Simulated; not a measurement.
## Is Ta(100) film of 2 layers a stable metal?

Question: is the lattice of Ta(100) film of 2 layers stable, and if so, what are its coupling constant and resistivity?

Main program and level: unnamed code; DFT PBEsol, scalar-relativistic, plane waves, PAW; PAW set soft_1.

Most raw output is cut from this account.

### 1. Set-up

The cell holds 2 atoms: 2 Ta. Its edges and angles: a = 3.310 Å, b = 3.310 Å, c = 12.655 Å, α = 90.0°, β = 90.0°, γ = 90.0°. It derives from Ta. Vacuum lies along c.

### 2. Rough relaxation

The start is far from rest, so a relaxation with loose thresholds does the first part.

The input, input.yaml:

```yaml
crystal:
  lattice:
    - [3.31, 0.0, 0.0]
    - [0.0, 3.31, 0.0]
    - [0.0, 0.0, 12.655]
  atoms:
    - { symbol: Ta, position: [0.0, 0.0, 0.43461083] }
    - { symbol: Ta, position: [0.5, 0.5, 0.56538917] }
  periodic: [true, true, false]
kpoints:
  mp_grid: { grid: [6, 6, 1] }
hamiltonian:
  xc: pbesol
  pseudopotentials: { kind: paw, paw: { folder: soft_1 }, xc_functional: pbe }
scf:
  occupations: { method: gaussian, width: 0.1 }
output:
  forces: true
  stress: true
  eigenvalues: true
relax:
  adjacent_minimum: "off"
  f_tol: 0.05
  max_steps: 80
  cell: { stress_2d_tol: 0.02 }
```

The run is started by

```sh
$ dft run input.yaml --threads 8 --pin off --max-ram 20480MiB --backend cpu --events-out ev --progress --plain --runs-dir out
```

The job ended after 7.7 s (8 threads of Arm Neoverse V2, shared host; peak memory 0.62 GiB; 48 s of CPU time).

The steps of the relaxation:

```tsv
step	energy less that of the first step (eV)	largest force component (eV/Å)	volume (Å³)
1	0.0000	2.4094	297.02
2	-0.3048	2.0304	285.46
3	-0.8444	0.2180	257.76
4	-0.9671	1.0030	238.80
5	-1.2949	1.2858	216.71
6	-1.6428	0.9314	196.59
7	-1.6481	0.2216	182.32
8	-1.7103	0.2308	194.82
9	-1.7227	0.0946	190.62
10	-1.7236	0.0233	191.45
11	-1.7237	0.0002	191.34
12*	-1.7225	0.0004	191.34
```

Relaxation steps marked * repeat the geometry before them on a plane-wave basis chosen anew for their cell, so energy and pressure can jump there.

The run keeps the 16 symmetry operations that it works with, so distortions that break them were not tested.

```tsv
cell as run	before	after	change
a (Å)	3.310	2.657	-19.7 %
b (Å)	3.310	2.657	-19.7 %
```

The atoms that moved most (Å, along periodic axes as changes of fractional coordinates times the final cell, across vacuum about the mean position):

```tsv
atom	dx	dy	dz	length
Ta1	0.000	0.000	-0.334	0.334
Ta2	0.000	0.000	0.334	0.334
```

Final coordinates:

```
Ta
1.0
     2.65666    0.00000    0.00000
     0.00000    2.65666    0.00000
     0.00000    0.00000   27.11000
Ta
2
Direct
  0.00000 0.00000 0.19056
  0.50000 0.50000 0.27624
```

This step gave:

* metallic on mesh: yes
* gap on the k-mesh: 0 eV

The relaxation ends with a largest force component of 4.5e-4 eV/Å.

### 3. Relaxing cell and atoms

Lattice constant and positions set the bands and the force constants, so the cell is relaxed first.

input.yaml, the sections that differ from step 2:

```yaml
crystal:
  lattice:
    - [2.6566607267, 0.0, 0.0]
    - [0.0, 2.6566607267, 0.0]
    - [0.0, 0.0, 27.1099997854]
  atoms:
    - { symbol: Ta, position: [0.0, 0.0, 0.1905578978] }
    - { symbol: Ta, position: [0.5, 0.5, 0.276244024] }
  periodic: [true, true, false]
kpoints:
  mp_grid: { grid: [12, 12, 1] }
output:
  forces: true
  stress: true
  eigenvalues: true
  write_density: true
  write_potential: true
  elf: true
  volumetric_format: npy
relax:
  adjacent_minimum: "off"
  f_tol: 0.005
  max_steps: 80
  cell: { stress_2d_tol: 0.02 }
# hamiltonian, scf: as in step 2
```

Wall time 8.1 s (8 threads); peak memory 0.6 GiB.

The steps of the relaxation:

```tsv
step	energy less that of the first step (eV)	largest force component (eV/Å)	volume (Å³)
1	0.0000	0.3223	200.77
2	0.2134	2.3165	202.18
3	-0.0099	0.1436	201.42
4	-0.0143	0.0779	203.01
5	-0.0158	0.0060	204.93
6	-0.0158	0.0009	204.69
7	-0.0160	0.0009	204.69
```

The log counts 1 steps on a newly chosen plane-wave basis, not all of them marked here; energy and pressure can jump at such steps. Relaxation step 2 was tried and not accepted.

```tsv
cell as run	before	after	change
a (Å)	2.657	2.682	+1.0 %
b (Å)	2.657	2.682	+1.0 %
```

The atoms that moved most (Å, along periodic axes as changes of fractional coordinates times the final cell, across vacuum about the mean position):

```tsv
atom	dx	dy	dz	length
Ta1	0.000	0.000	0.045	0.045
Ta2	0.000	0.000	-0.045	0.045
```

Final coordinates:

```
Ta
1.0
     2.68248    0.00000    0.00000
     0.00000    2.68248    0.00000
     0.00000    0.00000   28.44590
Ta
2
Direct
  0.00000 0.00000 0.18319
  0.50000 0.50000 0.26169
```

Valence density in the ca plane at fractional y = 0.000, with atoms of Ta within 0.2 Å of it. It is the smooth field of the valence electrons, not physical close to the nuclei.

Values in e/Å³, 5 rows by 16 columns, each cell a mean:
```
0.0 0.0 0.0 0.0 1.4 3.9 0.5 0.2 0.1 0.0 0.0 0.0 0.0 0.0 0.0 0.0
0.0 0.0 0.0 0.0 0.4 1.1 0.3 0.3 0.2 0.0 0.0 0.0 0.0 0.0 0.0 0.0
0.0 0.0 0.0 0.0 0.2 0.5 0.3 0.4 0.2 0.0 0.0 0.0 0.0 0.0 0.0 0.0
0.0 0.0 0.0 0.0 0.6 2.1 0.4 0.3 0.2 0.0 0.0 0.0 0.0 0.0 0.0 0.0
0.0 0.0 0.0 0.0 1.8 4.1 0.6 0.2 0.1 0.0 0.0 0.0 0.0 0.0 0.0 0.0
```
Columns run along c (16.0 Å, from fractional 0.00 to 0.56 of the cell), rows up along a (2.7 Å). Atoms in or near the plane, at fractional coordinates: Ta at (0.18, 0.00).

ELF in the ca plane at fractional y = 0.000, with atoms of Ta within 0.2 Å of it. It is the smooth field of the valence electrons, not physical close to the nuclei.

Ten even steps from '0' (0.00) to '9' (0.72), each cell a mean:
```
00000000011289588357667898631000000000000000
00000000111149995366556777531000000000000000
00000001233335654565445665421000000000000000
00000001245554445775445565321000000000000000
00000001234434444665445665421000000000000000
00000000122237984465445676421000000000000000
00000000111169897356557887531000000000000000
00000000010288259357778998631000000000000000
```
Columns run along c (16.0 Å, from fractional 0.00 to 0.56 of the cell), rows up along a (2.7 Å). Atoms in or near the plane, at fractional coordinates: Ta at (0.18, 0.00).

Electrostatic potential energy in the ca plane at fractional y = 0.000, with atoms of Ta within 0.2 Å of it. With pseudopotentials it is smooth inside the atoms' cores, unlike the true potential.

Ten even steps from '0' (-49 eV) to '9' (0 eV), each cell a mean:
```
99999999999730001689999999999999999999999999
99999999999852014789889999999999999999999999
99999999999876557898888999999999999999999999
99999999999988778998878999999999999999999999
99999999999987678898888999999999999999999999
99999999999863235888888999999999999999999999
99999999999740002789999999999999999999999999
99999999998720001689999999999999999999999999
```
Columns run along c (16.0 Å, from fractional 0.00 to 0.56 of the cell; values clipped at the 3rd and 97th percentile), rows up along a (2.7 Å). Atoms in or near the plane, at fractional coordinates: Ta at (0.18, 0.00).

The relaxation ends with a largest force component of 9.3e-4 eV/Å.

### 4. Relaxing tightly for phonons

Phonons are second derivatives about the minimum, so the remaining forces must be small: the thresholds are tightened.

input.yaml, the sections that differ from step 3:

```yaml
crystal:
  lattice:
    - [2.6824846238, 0.0, 0.0]
    - [0.0, 2.6824846238, 0.0]
    - [0.0, 0.0, 28.4459017258]
  atoms:
    - { symbol: Ta, position: [0.0, 0.0, 0.1831895091] }
    - { symbol: Ta, position: [0.5, 0.5, 0.2616900424] }
  periodic: [true, true, false]
scf:
  occupations: { method: methfessel_paxton, width: 0.2 }
relax:
  adjacent_minimum: "off"
  f_tol: 0.001
  max_steps: 60
  cell: { stress_2d_tol: 0.002 }
# kpoints, hamiltonian, output: as in step 3
```

Run time: 7.1 s. Hardware: 8 threads; peak memory 0.6 GiB; 50 s of CPU time.

Little changed from the start: no atom moved by 0.005 Å and no cell edge by 0.1 %.

ELF in the ca plane at fractional y = 0.000, with atoms of Ta within 0.2 Å of it. It is the smooth field of the valence electrons, not physical close to the nuclei.

Ten even steps from '0' (0.00) to '9' (0.72), each cell a mean:
```
00000000011289588357667898631000000000000000
00000000111149995366556777521000000000000000
00000001233335654565445665421000000000000000
00000001245554445775445565320000000000000000
00000001234434444665445665421000000000000000
00000000122237984465445676421000000000000000
00000000111169897356557887531000000000000000
00000000010288259357778998631000000000000000
```
Columns run along c (16.0 Å, from fractional 0.00 to 0.56 of the cell), rows up along a (2.7 Å). Atoms in or near the plane, at fractional coordinates: Ta at (0.18, 0.00).

Valence density in the ca plane at fractional y = 0.000, with atoms of Ta within 0.2 Å of it. It is the smooth field of the valence electrons, not physical close to the nuclei.

Values in e/Å³, 5 rows by 16 columns, each cell a mean:
```
0.0 0.0 0.0 0.0 1.4 3.9 0.6 0.2 0.1 0.0 0.0 0.0 0.0 0.0 0.0 0.0
0.0 0.0 0.0 0.0 0.4 1.1 0.3 0.3 0.2 0.0 0.0 0.0 0.0 0.0 0.0 0.0
0.0 0.0 0.0 0.0 0.2 0.5 0.3 0.4 0.2 0.0 0.0 0.0 0.0 0.0 0.0 0.0
0.0 0.0 0.0 0.0 0.6 2.1 0.4 0.3 0.2 0.0 0.0 0.0 0.0 0.0 0.0 0.0
0.0 0.0 0.0 0.0 1.8 4.1 0.6 0.2 0.1 0.0 0.0 0.0 0.0 0.0 0.0 0.0
```
Columns run along c (16.0 Å, from fractional 0.00 to 0.56 of the cell), rows up along a (2.7 Å). Atoms in or near the plane, at fractional coordinates: Ta at (0.18, 0.00).

Electrostatic potential energy in the ca plane at fractional y = 0.000, with atoms of Ta within 0.2 Å of it. With pseudopotentials it is smooth inside the atoms' cores, unlike the true potential.

Values in eV, 5 rows by 16 columns, each cell a mean:
```
  0   0   0  -3 -27 -48 -13  -4  -2   0   0   0   0   0   0   0
  0   0   0  -2 -12 -24  -7  -8  -4  -1   0   0   0   0   0   0
  0   0   0  -1  -7 -12  -5  -9  -5  -1   0   0   0   0   0   0
  0   0   0  -2 -17 -35  -9  -6  -3   0   0   0   0   0   0   0
  0   0   0  -3 -30 -49 -15  -3  -1   0   0   0   0   0   0   0
```
Columns run along c (16.0 Å, from fractional 0.00 to 0.56 of the cell; values clipped at the 3rd and 97th percentile), rows up along a (2.7 Å). Atoms in or near the plane, at fractional coordinates: Ta at (0.18, 0.00).

### 5. Lattice stability: q 2×2×1, k 6×6×1

Before any scattering is computed, the phonons show whether the structure is a minimum.

input.yaml, the sections that differ from step 4:

```yaml
crystal:
  lattice:
    - [2.6846159873, 0.0, 0.0]
    - [0.0, 2.6846159873, 0.0]
    - [0.0, 0.0, 28.4459017258]
  atoms:
    - { symbol: Ta, position: [0.0, 0.0, 0.1832942297] }
    - { symbol: Ta, position: [0.5, 0.5, 0.2615853218] }
  periodic: [true, true, false]
kpoints:
  mp_grid: { grid: [6, 6, 1] }
output:
  eigenvalues: true
phonons:
  method: dfpt
  qmesh: [2, 2, 1]
  temperatures: { t_max: 1000, t_step: 50 }
  qpath:
    path: [[0.0, 0.0, 0.0], [0.0, 0.5, 0.0], [0.5, 0.5, 0.0], [0.0, 0.0, 0.0]]
    npoints: 10
# hamiltonian, scf: as in step 4
# relax: removed
```

Run time: 12 s. Hardware: 8 threads; peak memory 0.76 GiB.

This step gave:

```
share of imaginary modes in the plain interpolation between solved wavevectors : 0.0544
highest frequency, solved or plainly interpolated                              : 211.9 cm⁻¹
```

Solved on the 2×2×1 mesh alone; all other wavevectors are interpolated. The phonon branches at the labelled points (cm⁻¹):

```tsv
point	branch 1	branch 2	branch 3	branch 4	branch 5	branch 6
Γ	0	0	0	61	61	120
halfway	-43	28	38	106	148	155
X	-54	-54	79	79	208	208
halfway	113	113	141	141	208	208
M	140	140	203	203	212	212
halfway	77	113	139	148	149	152
Γ	0	0	0	61	61	120
```

Lowest modes at the softest wavevector of the mesh. Modes at q = (0.500, 0.000, 0.000) (negative means imaginary):

```tsv
mode	frequency (cm⁻¹)
1	-53.8
2	-53.8
3	78.9
4	78.9
5	208.1
6	208.1
```

Displacements in mode 1 (-53.8 cm⁻¹), the largest set to 1, in the home cell:
```
Ta1 0.00 1.00 0.00
Ta2 0.00 0.00 0.00
```

Displacements in mode 5 (208.1 cm⁻¹), the largest set to 1, in the home cell:
```
Ta1  1.00  0.00  0.00
Ta2  0.00  0.00 -0.11
```

Among the solved wavevectors the lowest mode, translations apart, is -53.8 cm⁻¹, imaginary.

### 6. Phonons: q 3×3×1, k 9×9×1

An imaginary mode on so few k-points may come from the sampling, so the phonons are repeated with another q and k mesh.

Changes to input.yaml since step 5:

```diff
@@ -10,3 +10,3 @@
 kpoints:
-  mp_grid: { grid: [6, 6, 1] }
+  mp_grid: { grid: [9, 9, 1] }
 hamiltonian:
@@ -20,3 +20,3 @@
   method: dfpt
-  qmesh: [2, 2, 1]
+  qmesh: [3, 3, 1]
   temperatures: { t_max: 1000, t_step: 50 }
```

Wall time 28 s (8 threads); peak memory 1.1 GiB.

This step gave:

- highest frequency, solved or plainly interpolated: 203.1 cm⁻¹

Solved on the 3×3×1 mesh alone; all other wavevectors are interpolated. The phonon branches at the labelled points (cm⁻¹):

```tsv
point	branch 1	branch 2	branch 3	branch 4	branch 5	branch 6
Γ	0	0	0	75	75	170
halfway	-41	41	45	107	141	171
X	-54	-54	90	90	193	193
halfway	105	105	132	132	197	197
M	130	130	184	184	203	203
halfway	67	88	126	131	152	174
Γ	0	0	0	75	75	170
```

Lowest modes at the softest wavevector of the mesh. Modes at q = (0.000, 0.333, 0.000) (negative means imaginary):

```tsv
mode	frequency (cm⁻¹)
1	-50.0
2	-19.5
3	60.6
4	110.2
5	166.0
6	182.5
```

Displacements in mode 1 (-50.0 cm⁻¹), the largest set to 1, in the home cell (x, y, z of the real part, then of the imaginary part):
```
Ta1  0.87  0.00  0.00 -0.50  0.00  0.00
Ta2  0.87  0.00  0.00  0.50  0.00  0.00
```

Displacements in mode 4 (110.2 cm⁻¹), the largest set to 1, in the home cell (x, y, z of the real part, then of the imaginary part):
```
Ta1  0.00 -0.30  0.87  0.00 -0.51 -0.50
Ta2  0.00  0.30 -0.87  0.00 -0.51 -0.50
```

The modes, Ta has structure finer than the step of the table below, so its rows give means over 10 cm⁻¹, whole bins alone (the curve runs from -64.9 to 219 cm⁻¹). Peaks (cm⁻¹: height): 56.4: 0.0340, 74.2: 0.0382, 90.3: 0.0418, 104.5: 0.0590, 125.9: 0.0417, 168.8: 0.0614, 193.7: 0.0752.

Phonopy on the run's constants, 21x21x1 mesh, Gaussian sigma 2.0 cm⁻¹. Modes, Ta against wavenumber; means over each step:

wavenumber (cm⁻¹), modes, Ta (1/cm⁻¹/cell) and a bar:
```
      -50     0.0091 #####
      -40     0.0097 #####
      -30     0.0045 ##
      -20     0.0053 ###
      -10     0.0023 #
        0     0.0028 #
       10     0.0070 ####
       20     0.0127 #######
       30     0.0129 #######
       40     0.0148 ########
       50     0.0194 ##########
       60     0.0266 ##############
       70     0.0284 ###############
       80     0.0336 ##################
       90     0.0361 ####################
      100     0.0367 ####################
      110     0.0473 ##########################
      120     0.0352 ###################
      130     0.0245 #############
      140     0.0150 ########
      150     0.0186 ##########
      160     0.0189 ##########
      170     0.0482 ##########################
      180     0.0407 ######################
      190     0.0552 ##############################
      200     0.0323 #################
      210     0.0004
```

No LO-TO term; unit eigenvectors of the mass-weighted matrix. Modes at Γ:

```tsv
mode	frequency (cm⁻¹)	symmetry
1	0.0	unnamed
2	0.0	unnamed
3	0.0	unnamed
4	75.4	Eg
5	75.4	Eg
6	169.8	A1g
```

Displacements in mode 4 (75.4 cm⁻¹), the largest set to 1:
```
Ta1  1.00  0.00  0.00
Ta2 -1.00  0.00  0.00
```

Displacements in mode 6 (169.8 cm⁻¹), the largest set to 1:
```
Ta1  0.00  0.00  1.00
Ta2  0.00  0.00 -1.00
```

Among the solved wavevectors the lowest mode, translations apart, is -50 cm⁻¹, imaginary.

### 7. Electron–phonon run: q 3×3×1, k 9×9×1, scattering 12×12×1

Phonons, couplings and the Boltzmann equation in one run.

Changes to input.yaml since step 6:

```diff
@@ -25 +25,4 @@
     npoints: 10
+  electrical_resistivity:
+    mesh: [12, 12, 1]
+    temperatures: [20.0, 50.0, 77.0, 100.0, 150.0, 200.0, 300.0, 400.0, 600.0, 800.0]
```

Run time: 31 s. Hardware: 8 threads; peak memory 1.1 GiB.

The run ended with an error.

The program's message: “electrical resistivity: the mode of lowest frequency at the wavevector [0.0000, 0.4167, 0.0000] is imaginary, -54.68 cm⁻¹ (written negative): the force constants describe an unstable lattice; relax th …”

The run stops because a mode is imaginary on the scattering mesh, where no scattering rate is defined; denser k meshes, other smearings and, between solved wavevectors, finer q meshes show whether the instability is real.

### 8. Summary of results

```json
{
 "phonon run of the rows without a label of their own": "PBEsol, q 3×3×1, k 9×9×1",
 "softest mode on the q mesh": "-50 cm⁻¹ at q = (0, 0.333, 0)",
 "highest frequency, solved or plainly interpolated": "203 cm⁻¹"
}
```

**Reading.** The lattice is dynamically unstable at this level: a mode at q = (0, 0.333, 0) is imaginary, 50i cm⁻¹, so no harmonic coupling constant or resistivity is defined for this structure. These meshes are coarse, and single modes of a metal can move by tens of cm⁻¹ with the k mesh. The coarser mesh found an imaginary mode at another wavevector, which this mesh lacks. Spin–orbit coupling, left out here, matters for Ta. The PAW files were made for PBE; under other functionals the run regenerates their frozen core. The structure was built by hand as an ordered model, and its stability against other phases was not tested.

[Logs are printed without paths, hosts, clocks, repeated set-up lines and the standing remarks that a program may print on its own settings, such as how far it seeks lower states.]

[Hosts, paths, dates, database ids (printed as entryN), source tags and the programs' standing remarks are cut or masked in the printed files.]
